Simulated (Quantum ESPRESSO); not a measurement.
LaW (Pm-3m): from the cell to the phonon bands. The structure is cubic, space group Pm-3m (No. 221). Conventional cell: a = 3.529 Å, b = 3.529 Å, c = 3.529 Å, α = 90.00°, β = 90.00°, γ = 90.00°. Nearest to La lie 8 W at 3.06 Å. Nearest to W lie 8 La at 3.06 Å. Farther neighbours are not listed. The calculation used DFT LDA, scalar-relativistic, plane waves, JTH PAW pseudopotentials in Quantum ESPRESSO 7.5, with cutoff 40 Ry, 8×8×8 k-mesh, Gaussian occupations, smearing width 0.02 Ry, response threshold 1.00e-18, 2×2×2 q-mesh in one of its runs. The space group after relaxation is Pm-3m, the volume per atom is 22.0 Å³ and the highest optical zone-centre mode (no LO-TO term) is 112.0 cm⁻¹. The q mesh is 2×2×2, the lowest mode on the q mesh (acoustic ones at the zone centre apart) is -88.7 cm⁻¹ and for “imaginary modes on the q mesh” the answer is yes. LaW (Pm-3m) is unstable: a mode solved on the 2×2×2 mesh is imaginary, 89i cm⁻¹; its spectrum reaches 155 cm⁻¹. At the LDA level the optical modes of LaW (Pm-3m) at the zone centre lie at 112 cm⁻¹. The structure was built from a prototype and need not be the compound's stable phase. The most unstable solved mode lies at q = (0, -0.5, -0.5), on the zone boundary, so the distortion that it points to doubles the cell. These are harmonic frequencies at zero temperature: anharmonic shifts and linewidths and thermal expansion are left out. Spin-orbit coupling is left out, which can matter for the heavy elements here. In a metal the frequencies hang on the k mesh and the smearing, most of all near Kohn anomalies. The runs are without spin polarisation, although the cell has an odd electron count or an open d or f shell, so a magnetic state was not tested. The q mesh stands for a supercell only 7.1 Å across, so branches between the solved wavevectors are rough.

Measured cost of this study's runs, whether or not they are used above (LDA, LaW, 2 atoms), on shared hosts:

| program | run | k-mesh | cutoff | q-mesh | hardware | runs | wall time |
| --- | --- | --- | --- | --- | --- | --- | --- |
| Quantum ESPRESSO's pw.x | SCF | 6×6×6 | 40 Ry | – | 4 MPI ranks of Arm Neoverse V1 | 1 | 7.9 s |
| Quantum ESPRESSO's pw.x | cell relaxation | 8×8×8 | 48 Ry | – | 4 MPI ranks of Arm Neoverse V1 | 2 | 58 to 92 s each |
| Quantum ESPRESSO's pw.x | SCF | 8×8×8 | 40 Ry | – | 4 MPI ranks of Arm Neoverse V1 | 1 | 12 s |
| Quantum ESPRESSO's ph.x | phonons by linear response | 8×8×8 | 40 Ry | 2×2×2 | 4 MPI ranks of Arm Neoverse V1 | 1 | 12 min |
| Quantum ESPRESSO's q2r.x | real-space force constants | 8×8×8 | 40 Ry | 2×2×2 | 1 thread of Arm Neoverse V1 | 1 | 0.46 s |
| Quantum ESPRESSO's matdyn.x | phonon dispersion | 8×8×8 | 40 Ry | 2×2×2 | 1 thread of Arm Neoverse V1 | 2 | 0.46 s each |
| Quantum ESPRESSO's matdyn.x | phonon density of states | 8×8×8 | 40 Ry | 2×2×2 | 1 thread of Arm Neoverse V1 | 1 | 4.7 s |
| Quantum ESPRESSO's dynmat.x | zone-centre modes, IR and Raman | 8×8×8 | 40 Ry | – | 1 thread of Arm Neoverse V1 | 3 | 0.45 s each |

Each time is that of one step. Some steps read the files of earlier runs, which need not all be listed here.

[Hosts, paths, dates, database ids (printed as entryN), source tags and the programs' standing remarks are cut or masked in the printed files.]
